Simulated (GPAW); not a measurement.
# Screening of a field by 1T-NbSSe monolayer, part 2 of 2

Aim: the dipole that a field along the normal induces in 1T-NbSSe monolayer.

GPAW 26.7.0; GPAW, PAW setups; layer in a repeated cell with vacuum, relaxation of atoms and in-plane cell (the session's first sound run).

So far. Step 8 (In a field): The dipole is now 0.00734 e Å, against -0.022 in the run without a field. Step 9 (Field on): The dipole is now 0.0370 e Å, against -0.022 in the run without a field.

## (10) In a field

Level of this step: GPAW, PAW setups; slab in vacuum (GPAW).

The input, run.py:

```python
import json
import numpy as np
from ase import Atoms
from gpaw import GPAW, PW
from gpaw.external import ConstantElectricField

slab = Atoms(
    ['Se', 'Nb', 'S'],
    positions=[
        [1.71539, 0.99038, 8.00000],
        [0.00000, -0.00000, 9.71232],
        [0.00000, 1.98077, 11.20305]],
    cell=[[3.43078, 0.0, 0.0], [-1.71539, 2.97115, 0.0], [0.0, 0.0, 19.203]],
    pbc=[True, True, False])

slab.calc = GPAW(mode=PW(400), xc='PBE', kpts={'size': (9, 9, 1), 'gamma': True},
                 occupations={'name': 'fermi-dirac', 'width': 0.05}, nbands='160%',
                 convergence={'density': 1e-05}, maxiter=200,
                 poissonsolver={'dipolelayer': 'xy'},
                 external=ConstantElectricField(0.3, [0, 0, 1]),
                 symmetry={'tolerance': 1e-3}, txt='slab.txt')
result = {}
energy = slab.get_potential_energy()
fermi = slab.calc.get_fermi_level()
v = slab.calc.get_electrostatic_potential().mean((0, 1)) - fermi
n = slab.calc.get_pseudo_density().mean((0, 1))
L = slab.cell[2, 2]
z = np.arange(len(v)) * L / len(v)
low, high = slab.positions[:, 2].min(), slab.positions[:, 2].max()
below, above = np.interp([low - 5.8, high + 5.8], z, v)
slopes = [np.interp(x, z, np.gradient(v, z)) for x in (low - 5.8, high + 5.8)]
eps = np.array([[slab.calc.get_eigenvalues(k, s) for k in range(len(slab.calc.get_ibz_k_points()))]
                for s in range(slab.calc.get_number_of_spins())]) - fermi
top, bottom = eps[eps < 0].max(), eps[eps > 0].min()
dipole = slab.get_dipole_moment()[2]
print(f'energy {energy:.4f} eV, Fermi level {fermi:.4f} eV, dipole {dipole:.5f} e A')
print(f'potential 5.8 A off the faces, from the Fermi level: lower {below:.4f} eV, upper {above:.4f} eV')
print(f'slope of the potential there: lower {slopes[0]:.5f}, upper {slopes[1]:.5f} eV/A')
print(f'nearest levels on the mesh: {top:.4f} and {bottom:.4f} eV')
print('magnetic moment', round(slab.get_magnetic_moment(), 3))
result.update(energy=energy, fermi=fermi, dipole=dipole, below=below, above=above, slopes=slopes, edges=[top, bottom],
              z=z.tolist(), v=v.tolist(), n=n.tolist(), positions=slab.positions.tolist(),
              forces=slab.get_forces(apply_constraint=False).tolist(), moments=slab.get_magnetic_moments().tolist())
json.dump(result, open('result.json', 'w'))
```

Started as:

```console
> OMP_NUM_THREADS=1 OPENBLAS_NUM_THREADS=1 python run.py
```

The log of the run:

```text
energy -20.6933 eV, Fermi level -1.1732 eV, dipole 0.06661 e A
potential 5.8 A off the faces, from the Fermi level: lower 5.7647 eV, upper 4.5821 eV
slope of the potential there: lower -0.00003, upper 0.00003 eV/A
nearest levels on the mesh: -0.0323 and 0.0153 eV
magnetic moment 0.0
```

It took 37 s on 1 thread of Arm Neoverse V2, shared host; peak memory 0.25 GiB.

Table of electrostatic potential energy of an electron (without an applied field's), less the Fermi level, planar mean by z:

```csv
z (Å),"electrostatic potential energy of an electron (without an applied field's), less the Fermi level, planar mean (eV)"
0.0,5.17
0.5,5.76
1.0,5.76
1.5,5.76
2.0,5.76
2.5,5.76
3.0,5.76
3.5,5.76
4.0,5.76
4.5,5.76
5.0,5.76
5.5,5.73
6.0,5.63
6.5,5.18
7.0,3.16
7.5,-4.88
8.0,-18.2
8.5,-7.31
9.0,-6.02
9.5,-17.2
10.0,-15.7
10.5,-6.82
11.0,-13.7
11.5,-9.53
12.0,1.17
12.5,3.92
13.0,4.45
13.5,4.56
14.0,4.58
14.5,4.58
15.0,4.58
15.5,4.58
16.0,4.58
16.5,4.58
17.0,4.58
17.5,4.58
18.0,4.58
18.5,4.58
19.0,4.83
```

The dipole is now 0.0666 e Å, against -0.022 in the run without a field.

## (11) The series

The members are put on one axis.

This step: induced dipole against applied field (GPAW 26.7.0).

Table of dipole along the normal by field:

```csv
field (V/Å),dipole along the normal (e·Å)
-0.200,-0.0814
-0.100,-0.0518
-0.050,-0.0371
0.000,-0.0222
0.050,-0.00746
0.100,0.00734
0.200,0.0370
0.300,0.0666
```

## (12) A changed run

One more run, with changed settings.

This step: GPAW, PAW setups; slab in vacuum (GPAW 26.7.0).

Changes to run.py since step 10:

```diff
@@ -4,3 +4,2 @@
 from gpaw import GPAW, PW
-from gpaw.external import ConstantElectricField
 
@@ -17,5 +16,4 @@
                  occupations={'name': 'fermi-dirac', 'width': 0.05}, nbands='160%',
-                 convergence={'density': 1e-05}, maxiter=200,
+                 convergence={'density': 1e-05}, maxiter=100,
                  poissonsolver={'dipolelayer': 'xy'},
-                 external=ConstantElectricField(0.3, [0, 0, 1]),
                  symmetry={'tolerance': 1e-3}, txt='slab.txt')
@@ -29,4 +27,4 @@
 low, high = slab.positions[:, 2].min(), slab.positions[:, 2].max()
-below, above = np.interp([low - 5.8, high + 5.8], z, v)
-slopes = [np.interp(x, z, np.gradient(v, z)) for x in (low - 5.8, high + 5.8)]
+below, above = np.interp([low - 1.0, high + 1.0], z, v)
+slopes = [np.interp(x, z, np.gradient(v, z)) for x in (low - 1.0, high + 1.0)]
 eps = np.array([[slab.calc.get_eigenvalues(k, s) for k in range(len(slab.calc.get_ibz_k_points()))]
@@ -36,3 +34,3 @@
 print(f'energy {energy:.4f} eV, Fermi level {fermi:.4f} eV, dipole {dipole:.5f} e A')
-print(f'potential 5.8 A off the faces, from the Fermi level: lower {below:.4f} eV, upper {above:.4f} eV')
+print(f'potential 1.0 A off the faces, from the Fermi level: lower {below:.4f} eV, upper {above:.4f} eV')
 print(f'slope of the potential there: lower {slopes[0]:.5f}, upper {slopes[1]:.5f} eV/A')
```

The log of the run:

```text
energy -20.6866 eV, Fermi level -1.1551 eV, dipole -0.02218 e A
potential 1.0 A off the faces, from the Fermi level: lower 2.4570 eV, upper 3.4922 eV
slope of the potential there: lower -7.58660, upper 6.02555 eV/A
nearest levels on the mesh: -0.0299 and 0.0156 eV
magnetic moment 0.0
```

It took 12 s on 1 thread; peak memory 0.18 GiB.

The run finished. A setting was moved off its sound value on purpose, so it serves as a test and not as the result.

The fault put into the input: the potential probed 1 A off the face (probe = 1.0).

## (13) Summary of results

| Item | Value |
| --- | --- |
| work function, upper and lower face | 5.344 and 4.949 eV |
| dipole along the normal | -0.0222 e Å |
| induced dipole per field | 0.296 e Å per V/Å |
| out-of-plane polarisability per area, α/(ε0 A) | 5.26 Å |

What this shows: The field induces 0.296 e Å per V/Å, a polarisable thickness α/(ε0 A) of 5.26 Å beside 3.20 Å between the outermost nuclei. A perfect conductor would give the distance between its two image planes; a dielectric of thickness t gives t(1 - 1/ε). The two faces differ by 0.40 eV, the step that the slab's dipole makes (e p/(ε0 A) gives 0.39 eV), so the dipole layer is needed. The induced dipole is linear in the field over this range. The relaxation of atoms and cell ran in a fully periodic cell without the dipole layer, so the atoms of this polar layer felt a small spurious field. The cell holds an odd number of electrons, so without spin polarisation it must come out metallic and without a moment, whatever its true state. The layer's cell and atoms come from the relaxation; spin-orbit coupling and temperature are left out.

[Logs are printed without paths, hosts, clocks, repeated set-up lines and the standing remarks that a program may print on its own settings, such as how far it seeks lower states.]

[Hosts, paths, dates, database ids (printed as entryN), source tags and the programs' standing remarks are cut or masked in the printed files.]
